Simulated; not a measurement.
# KCaF3 (model cell, started as cubic perovskite with Ca in the octahedra): phonon inputs changed

Aim: a phonon run on KCaF3 (model cell, started as cubic perovskite with Ca in the octahedra) at the usual settings, then tests of other inputs against it.

Program: an electronic-structure code. Level of theory: DFT LDA, scalar-relativistic, plane waves, PAW. Results are calculated unless marked as measured.

The structure was built from a prototype and need not be the compound's stable phase.

**1. The structure**

Symmetry: Pm-3m, No. 221, cubic system. Conventional cell: a = 4.321 Å, b = 4.321 Å, c = 4.321 Å, α = 90.00°, β = 90.00°, γ = 90.00°. K has 12 F at 3.06 Å nearest. Nearest to Ca lie 6 F at 2.16 Å. Nearest to F lie 2 Ca at 2.16 Å and 4 K at 3.06 Å. Farther neighbours and most contacts between anions are not listed.

**2. Zone-centre response**

The cell comes from relaxations at this level that are not shown. The zone centre comes first: it holds the modes that light can see, as far as symmetry allows. The response to a homogeneous field gives the Born charges and the dielectric tensor.

Input file input.yaml:

```yaml
crystal:
  lattice:
    - [4.3207109843, 0.0, 0.0]
    - [0.0, 4.3207109843, 0.0]
    - [0.0, 0.0, 4.3207109843]
  atoms:
    - { symbol: K, position: [0.0, 0.0, 0.0] }
    - { symbol: Ca, position: [0.5, 0.5, 0.5] }
    - { symbol: F, position: [0.5, 0.5, 0.0] }
    - { symbol: F, position: [0.5, 0.0, 0.5] }
    - { symbol: F, position: [0.0, 0.5, 0.5] }
kpoints:
  mp_grid: { grid: [8, 8, 8] }
hamiltonian:
  xc: lda
scf:
  occupations: { method: fixed }
output:
  eigenvalues: true
phonons:
  method: dfpt
  dielectric: true
  rigid_motions: translations
```

On the command line:

```sh
dft run input.yaml --threads 4 --pin off --max-ram 14336MiB --backend cpu --events-out ev --progress --plain --runs-dir out
```

Numbers of over 12 decimals in the logs are rounded to 6 here.

The program printed:

```text
Engine: dft, aarch64-unknown-linux-gnu
Pseudopotentials: kind: paw
Pseudopotential: K, paw, valence charge 9, recommended cutoff 420 eV (normal), K.paw
Pseudopotential: Ca, paw, valence charge 10, recommended cutoff 420 eV (normal), Ca.paw
Pseudopotential: F, paw, valence charge 7, recommended cutoff 420 eV (normal), F.paw
Functional definition: SPW92
  exchange = slater_x
  correlation = pw_c
Crystal: 5 atoms, lattice volume = 80.661 Å³
Basis set: ecut = 420 eV, 1575 PW (Γ), exchange–correlation on 60×60×60 points (8 copies of the dense FFT grid, shifted against one another)
Bands: 25, of which v1, the nominal top of the filled ones, is band 20 counted from 1 (19 counted from 0)
Symmetry: 48 space group operations
k-points: 170 of 512 (irreducible under 2 space group operations, time reversal used)
Non-local potential: K, projectors of the file, l = 0: 3, l = 1: 2, l = 2: 2
Non-local potential: Ca, projectors of the file, l = 0: 3, l = 1: 2, l = 2: 2
Non-local potential: F, projectors of the file, l = 0: 2, l = 1: 2, l = 2: 1
PAW form: soft (Blöchl's): semilocal exchange-correlation on the pseudo side does not see the compensation charge
PAW frozen core: K, regenerated for the run's functional, and the local potential with it (the file was generated under x = pbe(κ = 0.804, μ = 0.219515), c = pbe(β = 0.066725))
PAW frozen core: Ca, regenerated for the run's functional, and the local potential with it (the file was generated under x = pbe(κ = 0.804, μ = 0.219515), c = pbe(β = 0.066725))
PAW frozen core: F, regenerated for the run's functional, and the local potential with it (the file was generated under x = pbe(κ = 0.804, μ = 0.219515), c = pbe(β = 0.066725))
PAW one-centre angular grid: K, 110 points (default); XC on 64 Gauss nodes
PAW one-centre angular grid: Ca, 110 points (default); XC on 64 Gauss nodes
PAW one-centre angular grid: F, 110 points (default); XC on 64 Gauss nodes
Initial density: superposition of atomic densities (neutral atoms: chi_scale 0, normalization atom), corrected by the library's trained network
Initial wavefunctions: pseudopotential atomic-orbital guess
Functional: x = slater, c = lda
SCF iter   1: F=—  HF=-5659.179353 eV  |F-HF|=—  |Δ(HF+E_count)|=         —  Δρ=1.76e-2  dr2=1.82e-1  ethr=1.77e-3  ⟨swp⟩=4.9  Hψ=17131  notcnv=0  defer=366
preconditioner: auto → Resta (q_TF=auto, 2.427 Å⁻¹)  ε∞=3.0  [insulator: Δε(μ)=6.017 eV  Ē_g=18.187 eV  n_scr=18 (ndim 8)  ℏωp=25.5 eV  f_vac=0.081  ε∞_Penn≈3.0]
SCF iter   2: F=—  HF=-5659.130663 eV  |F-HF|=—  |Δ(HF+E_count)|=   4.87e-2  Δρ=5.79e-3  dr2=9.40e-3  ethr=4.55e-4  ⟨swp⟩=2.0  Hψ=8065  notcnv=0  defer=425
SCF iter   3: F=—  HF=-5659.127929 eV  |F-HF|=—  |Δ(HF+E_count)|=   2.73e-3  Δρ=2.15e-3  dr2=2.10e-3  ethr=2.35e-5  ⟨swp⟩=2.1  Hψ=6394  notcnv=0  defer=493
SCF iter   4: F=—  HF=-5659.127329 eV  |F-HF|=—  |Δ(HF+E_count)|=   6.00e-4  Δρ=3.80e-4  dr2=8.16e-5  ethr=5.26e-6  ⟨swp⟩=3.1  Hψ=7419  notcnv=0  defer=501
SCF iter   5: F=—  HF=-5659.127318 eV  |F-HF|=—  |Δ(HF+E_count)|=   1.05e-5  Δρ=4.12e-5  dr2=1.33e-6  ethr=2.04e-7  ⟨swp⟩=2.0  Hψ=7400  notcnv=0  defer=420
SCF iter   6: F=—  HF=-5659.127319 eV  |F-HF|=—  |Δ(HF+E_count)|=   6.01e-7  Δρ=4.62e-6  dr2=2.55e-8  ethr=3.33e-9  ⟨swp⟩=2.3  Hψ=6784  notcnv=0  defer=246
SCF iter   7: F=—  HF=-5659.127319 eV  |F-HF|=—  |Δ(HF+E_count)|=   2.11e-9  Δρ=1.02e-6  dr2=1.53e-9  ethr=6.39e-11  ⟨swp⟩=2.8  Hψ=7615  notcnv=0  defer=246
SCF iter   8: F=-5659.127319 eV  HF=-5659.127319 eV  |F-HF|=1.46e-11  |Δ(HF+E_count)|=  1.85e-10  Δρ=3.27e-7  dr2=5.61e-11  ethr=1.00e-12  ⟨swp⟩=12.6  Hψ=30767  notcnv=0
SCF 1 converged in 8 iterations: F = -5659.127319 eV  dr2 = 5.61e-11
  greatest PAW one-centre occupation: 0.996 electrons in one spin orbital (limit 2), on the Ca atom at site 1 (counted from 0), in its partial waves of l = 0
DFPT response loops at Γ: preconditioner auto → none (the input reference at scf.mixing.eps_inf says where Resta's filter doesn't serve); β = 0.50; Broyden in place of MSR1
SCF converged after 8 iterations
Free energy (F): -5659.127319 eV
Harris-Foulkes:  -5659.127319 eV  (|F-HF|=1.46e-11)
Internal energy: -5659.127319 eV  (E = F + TS)
E sigma→0 (E₀):  -5659.127319 eV
Fermi energy:    1.544477 eV
--- Per-component energies (eV) ---
  E_band       = -338.338130
  E_kinetic    = 1151.599583
  E_local      = -3106.111665  (includes V_loc(G=0)·N_el)
  E_nonlocal   = 309.725915
  E_hartree    = 1122.011225
  E_xc         = -504.815393
  E_vxc        = -639.907539  (∫ρ·V_xc dr)
  E_paw        = -2121.685013  (= ΣΔE_a)
  E_vpaw       = -297.672785  (= ΣTr[D̂ρ^β])
  E_aug_tail   = 0.006043  (compensation charges beyond the density's cutoff)
  E_ewald      = -2510.738434
  E_core_change = 0.880421  (= ΣΔE_core)
  E_smearing   = -0.000000  (= −TS)
  E_closure    = 0.000000  (closes the sum)
  Σ components = -5659.127319   (vs F -5659.127319, Δ=0.00e0)
--- Band table (eV; the first three rows and the last of 170) ---
  k-point 0: bands = [... 16 lower, 1.0821, 1.4414, 1.4414, 1.4414, 7.8552, 10.5978, 10.5978, 10.5978, ... 1 higher]
  k-point 1: bands = [... 16 lower, 1.0569, 1.2526, 1.4280, 1.4280, 8.0789, 10.6541, 10.7237, 10.7237, ... 1 higher]
  k-point 2: bands = [... 16 lower, 0.9689, 0.9977, 1.4003, 1.4003, 8.6751, 10.8053, 11.0047, 11.0535, ... 1 higher]
  k-point 169: bands = [... 16 lower, 0.0520, 1.5445, 1.5445, 1.5445, 11.4399, 11.4399, 11.4399, 12.1453, ... 1 higher]
--- Phonons (Γ-DFPT): 4 representative perturbations + reference, on 170 of 512 k-points (Σ response iterations 12) ---
  k mesh reduced under 2 symmetry operations, with k and −k counted as one. Each operation leaves every solved perturbation unchanged. A smaller set is not considered because the run solves the response to a homogeneous field
  ASR residual: 2.390e-4 → 0.000e0 eV/Å²; symmetrization residual: 8.269e-6 eV/Å²
  ASR residual per site (eV/Å²): 2.39e-4 2.51e-5 1.98e-4 1.98e-4 1.98e-4
  Γ frequencies (cm⁻¹): -65.61 -65.61 -65.61 -14.95 -14.95 -14.95 0.00 0.00 0.00 173.75 173.75 173.75 471.51 471.51 471.51
  ε∞ (high-frequency dielectric tensor):
        2.138433     0.000000     0.000000
        0.000000     2.138433     0.000000
        0.000000     0.000000     2.138433
  softest optical mode at Γ: -65.61 cm⁻¹; the repairs (sum rule, projections) moved no ω² at Γ by more than (2.15 cm⁻¹)²
  Born effective charges Z* (e; rows j = field, columns β = displacement):
    site 0:
         1.18669    0.00000    0.00000
        -0.00000    1.18669    0.00000
         0.00000    0.00000    1.18669
    site 1:
         2.34305    0.00000    0.00000
         0.00000    2.34305    0.00000
         0.00000    0.00000    2.34305
    site 2:
        -0.91124    0.00000    0.00000
        -0.00000   -0.91124    0.00000
         0.00000    0.00000   -1.70726
    site 3:
        -0.91124    0.00000    0.00000
         0.00000   -1.70726    0.00000
         0.00000    0.00000   -0.91124
    site 4:
        -1.70726    0.00000    0.00000
         0.00000   -0.91124    0.00000
         0.00000    0.00000   -0.91124
  Z* charge neutrality: 2.190e-6 e pre-enforcement
  k-mesh period / interband length: 34.6 Å / 0.99 Å = 34.89 at k = (0.0000, 0.0000, 0.0000), direct gap 6.414 eV — 14 or more, which is no proof of convergence
  optical modes at Γ without the LO–TO term, one row a degenerate level:
      ω (cm⁻¹)  modes    IR ((D/Å)²/amu)
        -65.61      3             8.0548
        -14.95      3             0.0000
        173.75      3             2.6762
        471.51      3            17.9111
  optical modes at Γ + LO–TO along q̂ = [1.0000, 0.0000, 0.0000]:
      ω (cm⁻¹)  modes    IR ((D/Å)²/amu)
        -65.61      2             5.3699
        -14.95      3             0.0000
        111.81      1             0.5235
        173.75      2             1.7842
        212.19      1             1.2236
        471.51      2            11.9408
        555.64      1             7.8003
  optical modes at Γ + LO–TO along q̂ = [0.0000, 1.0000, 0.0000]:
      ω (cm⁻¹)  modes    IR ((D/Å)²/amu)
        -65.61      2             5.3699
        -14.95      3             0.0000
        111.81      1             0.5235
        173.75      2             1.7842
        212.19      1             1.2236
        471.51      2            11.9408
        555.64      1             7.8003
  optical modes at Γ + LO–TO along q̂ = [0.0000, 0.0000, 1.0000]:
      ω (cm⁻¹)  modes    IR ((D/Å)²/amu)
        -65.61      2             5.3699
        -14.95      3             0.0000
        111.81      1             0.5235
        173.75      2             1.7842
        212.19      1             1.2236
        471.51      2            11.9408
        555.64      1             7.8003
```

Elapsed: 54 s, on 4 threads of Arm Neoverse V1, shared host; peak memory 1.4 GiB.

Numbers from this step:

* gap on the k-mesh: 6.311 eV
* volume per atom: 16.13 Å³
* sum-rule residual before enforcement: 2.39e-4 eV/Å²
* miss of the charge sum rule: 2.19e-6 e
* point group: m-3m
* highest optical mode at the zone centre (no LO-TO term): 471.5 cm⁻¹
* lowest optical zone-centre mode: -65.61 cm⁻¹
* mean high-frequency dielectric constant: 2.138
* largest Born charge (third of the trace): 2.343 e
* top of the zone-centre spectrum with the field: 555.6 cm⁻¹

Without the LO-TO term. Patterns of degenerate modes are one choice out of their space. The modes at Γ (shares of kinetic energy by element, %) (negative means imaginary):

```
mode  frequency (cm⁻¹)  symmetry  K %  Ca %  F %
   1             -65.6       T1u   58     1   41
   2             -65.6       T1u   58     1   41
   3             -65.6       T1u   58     1   41
   4             -14.9       T2u    0     0  100
   5             -14.9       T2u    0     0  100
   6             -14.9       T2u    0     0  100
   7               0.0  acoustic   29    29   42
   8               0.0  acoustic   29    29   42
   9               0.0  acoustic   29    29   42
  10             173.8       T1u   13    42   45
  11             173.8       T1u   13    42   45
  12             173.8       T1u   13    43   45
  13             471.5       T1u    0    28   72
  14             471.5       T1u    0    28   72
  15             471.5       T1u    0    28   72
```

Displacements in mode 2 (-65.6 cm⁻¹), the largest set to 1:
```
K1   1.00  0.12 -0.43
Ca2 -0.09 -0.01  0.04
F3  -0.84 -0.11  0.07
F4  -0.84 -0.02  0.36
F5  -0.17 -0.11  0.36
```

Displacements in mode 14 (471.5 cm⁻¹), the largest set to 1:
```
K1   0.00  0.00  0.00
Ca2 -0.43  0.00  0.00
F3  -0.05  0.00  0.00
F4  -0.05  0.00  0.00
F5   1.00  0.00  0.00
```

Before it was imposed, the acoustic sum rule was missed by 2.4e-4 eV/Å² and the charge sum rule by 2.2e-6 e. Small misses are needed for a sound result but don't prove that mesh and cutoff are converged. The lowest optical mode is imaginary, 65.6i cm⁻¹, so the energy falls along it.

**3. Response at finite wavevector**

Stability and thermal properties need the whole zone. Linear response on a 4×4×4 q mesh gives force constants as far as a supercell of that size would, and the tensors from the zone-centre run are typed in so that the long-range dipole term is interpolated apart.

input.yaml, the sections that differ from step 2:

```yaml
phonons:
  method: dfpt
  qmesh: [4, 4, 4]
  temperatures: { t_max: 1000, t_step: 50 }
  qpath:
    path:
      - [[0.0, 0.0, 0.0], [0.0, 0.5, 0.0], [0.5, 0.5, 0.0], [0.0, 0.0, 0.0], [0.5, 0.5, 0.5], [0.0, 0.5, 0.0]]
      - [[0.5, 0.5, 0.5], [0.5, 0.5, 0.0]]
    npoints: 10
  non_analytic_term:
    high_frequency_dielectric_tensor: [[2.1384, 0.0, 0.0], [0.0, 2.1384, 0.0], [0.0, 0.0, 2.1384]]
    born_effective_charges:
      - { species: K, tensor: [[1.1867, 0.0, 0.0], [0.0, 1.1867, 0.0], [0.0, 0.0, 1.1867]] }
      - { species: Ca, tensor: [[2.343, 0.0, 0.0], [0.0, 2.343, 0.0], [0.0, 0.0, 2.343]] }
      - { species: F, tensor: [[-0.9112, 0.0, 0.0], [0.0, -0.9112, 0.0], [0.0, 0.0, -1.7073]] }
      - { species: F, tensor: [[-0.9112, 0.0, 0.0], [0.0, -1.7073, 0.0], [0.0, 0.0, -0.9112]] }
      - { species: F, tensor: [[-1.7073, 0.0, 0.0], [0.0, -0.9112, 0.0], [0.0, 0.0, -0.9112]] }
    source: "zone-centre run at this cell"
# crystal, kpoints, hamiltonian, scf, output: as in step 2
```

The program printed:

```text
[...]
Crystal: 5 atoms, lattice volume = 80.661 Å³
Basis set: ecut = 420 eV, 1575 PW (Γ), exchange–correlation on 60×60×60 points (8 copies of the dense FFT grid, shifted against one another)
Bands: 25, of which v1, the nominal top of the filled ones, is band 20 counted from 1 (19 counted from 0)
Symmetry: 48 space group operations
k-points: 35 of 512
[...]
SCF iter   1: F=—  HF=-5659.179344 eV  |F-HF|=—  |Δ(HF+E_count)|=         —  Δρ=1.76e-2  dr2=1.82e-1  ethr=1.77e-3  ⟨swp⟩=4.9  Hψ=3515  notcnv=0  defer=71
[...]
SCF iter   9: F=-5659.127319 eV  HF=-5659.127319 eV  |F-HF|=0.00e0  |Δ(HF+E_count)|=  3.64e-12  Δρ=3.32e-8  dr2=6.85e-13  ethr=1.00e-12  ⟨swp⟩=11.6  Hψ=5821  notcnv=0
SCF 1 converged in 9 iterations: F = -5659.127319 eV  dr2 = 6.85e-13
[...]
NSCF: frozen V_eff on 35 k-points
[...]
DFPT response loops at q = (0, 0, 0) (fractional): preconditioner auto → none (the input reference at scf.mixing.eps_inf says where Resta's filter doesn't serve); β = 0.50; Broyden in place of MSR1
[...]
SCF converged after 9 iterations
Free energy (F): -5659.127319 eV
[...]
Internal energy: -5659.127319 eV  (E = F + TS)
E sigma→0 (E₀):  -5659.127319 eV
Fermi energy:    1.544479 eV
[...]
--- Band table (eV; the first three rows and the last of 35) ---
  k-point 0: bands = [... 16 lower, 1.0821, 1.4414, 1.4414, 1.4414, 7.8552, 10.5977, 10.5977, 10.5977, ... 1 higher]
  k-point 1: bands = [... 16 lower, 1.0569, 1.2526, 1.4280, 1.4280, 8.0789, 10.6541, 10.7237, 10.7237, ... 1 higher]
  k-point 2: bands = [... 16 lower, 0.9689, 0.9977, 1.4003, 1.4003, 8.6751, 10.8053, 11.0047, 11.0535, ... 1 higher]
  k-point 34: bands = [... 16 lower, 0.0520, 1.5445, 1.5445, 1.5445, 11.4399, 11.4399, 11.4399, 12.1453, ... 1 higher]
--- Phonons (Γ-DFPT): 4 representative perturbations + reference (Σ response iterations 12) ---
  ASR residual: 1.290e-5 → 0.000e0 eV/Å²; symmetrization residual: 3.597e-6 eV/Å²
  ASR residual per site (eV/Å²): 1.11e-5 1.29e-5 6.21e-6 6.21e-6 6.21e-6
[...]
--- Phonons (arbitrary-q DFPT): 10 irreducible q on the 4×4×4 mesh ---
  q = [0.0000, 0.0000, 0.0000] (star 1, of the zone-centre solve; hermiticity 6.27e-7, symmetrization 5.91e-13): -65.61 -65.61 -65.61 -14.95 -14.95 -14.95 -0.00 -0.00 0.00 173.75 173.75 173.75 471.51 471.51 471.51
  q = [0.0000, 0.0000, 0.2500] (star 6, 9 solved perturbations in 1560 linear systems a pass and spin channel, the states on 200 of 512 k-point pairs; hermiticity 7.35e-7, symmetrization 1.26e-13): -59.33 -59.33 -18.70 -18.70 36.36 64.12 64.12 92.84 139.47 163.41 163.41 274.80 471.33 471.33 532.46
[...]
q = [0.0000, 0.2500, -0.5000] (star 12, 15 solved perturbations on 200 of 512 k-point pairs; hermiticity 4.30e-7, symmetrization 1.06e-14): -88.43 -55.42 -45.47 -33.26 49.84 94.93 114.27 122.27 138.00 176.94 249.26 353.13 444.48 470.97 513.91
[...]
sum rule: each row above includes the acoustic sum rule's correction from the zone centre's row sums; it moved no ω² by more than (0.30 cm⁻¹)²
  mesh force constants: q→R imaginary residual 7.55e-19; ASR residual 1.290e-5 → 0.000e0 eV/Å²; symmetrization residual 1.066e-14 eV/Å²
  interpolated dispersion: 63 rows × 15 modes
  density of states and harmonic sums: on the 16×16×16 q-mesh, interpolated from the force constants of a 4×4×4 supercell (with the dipole–dipole term of supplied tensors)
  largest difference from the sums on the solved wave vectors: F 9.69e-2 eV, S 1.21e-4 and C_V 2.38e-5 eV/K
  zero-point energy: 0.167737 eV/cell   skipped modes (ω ≤ 0): 686, of them read as no rigid motion or as one in doubt: 683 (4.098e0 modes/cell left out, lowest -112.62 cm⁻¹)   left out of the sums: 2.73e-1 of the cell's modes: C_V's classical limit lies that fraction below 3 k_B per atom; for a crystal, a wire or a layer, F and S can be off by more, and a phonons.interpolated_qmesh denser along its periods is the remedy for the sampling
```

The job ended after 12 min (4 threads; peak memory 2.4 GiB; 46 min of CPU time).

This step gave:

```yaml
sum_rule_residual_before_enforcement: 1.29e-5 eV/Å²
lowest_frequency_on_the_path: -112.6 cm⁻¹
highest_frequency_on_the_path_or_at_a_solved_wavevector: 555.6 cm⁻¹
lowest_mode_on_the_q_mesh_acoustic_modes_at_gamma_apart: -112.6 cm⁻¹
```

Frequencies (cm⁻¹) solved at each irreducible wavevector; negative means imaginary. Frequencies by wavevector, by row:

```
q in reciprocal lattice units  star  mode 1  mode 2  mode 3  mode 4  mode 13  mode 14  mode 15
                        0 0 0     1   -65.6   -65.6   -65.6   -14.9    471.5    471.5    471.5
                     0 0 0.25     6   -59.3   -59.3   -18.7   -18.7    471.3    471.3    532.5
                     0 0 -0.5     3   -50.1   -50.1   -28.2   -28.2    471.1    471.1    487.6
                  0 0.25 0.25    12   -78.2   -59.8   -49.9    25.1    457.2    471.1    536.1
                  0 0.25 -0.5    12   -88.4   -55.4   -45.5   -33.3    444.5      471    513.9
                  0 -0.5 -0.5     3  -111.3   -71.2   -71.2      30    428.1    470.8    507.9
               0.25 0.25 0.25     8   -79.5   -72.2   -72.2   -30.7    456.9    456.9    541.1
               0.25 0.25 -0.5    12   -92.1     -83   -66.5   -47.4    440.1    456.7      528
               0.25 -0.5 -0.5     6    -112     -88     -88   -39.7    427.9    449.2    524.2
               -0.5 -0.5 -0.5     1  -112.6  -112.6  -112.6   -49.1    427.8    427.8    523.1
```

Symmetry leaves 10 wavevectors to solve. The lowest mode among them, the acoustic zeros apart, lies at q = (-0.5, -0.5, -0.5) and is imaginary, 112.6i cm⁻¹, so the energy falls along it.

[end of part 1 of 2]

[Logs are printed without paths, hosts, clocks, repeated set-up lines and the standing remarks that a program may print on its own settings, such as how far it seeks lower states.]

[Hosts, paths, dates, database ids (printed as entryN), source tags and the programs' standing remarks are cut or masked in the printed files.]
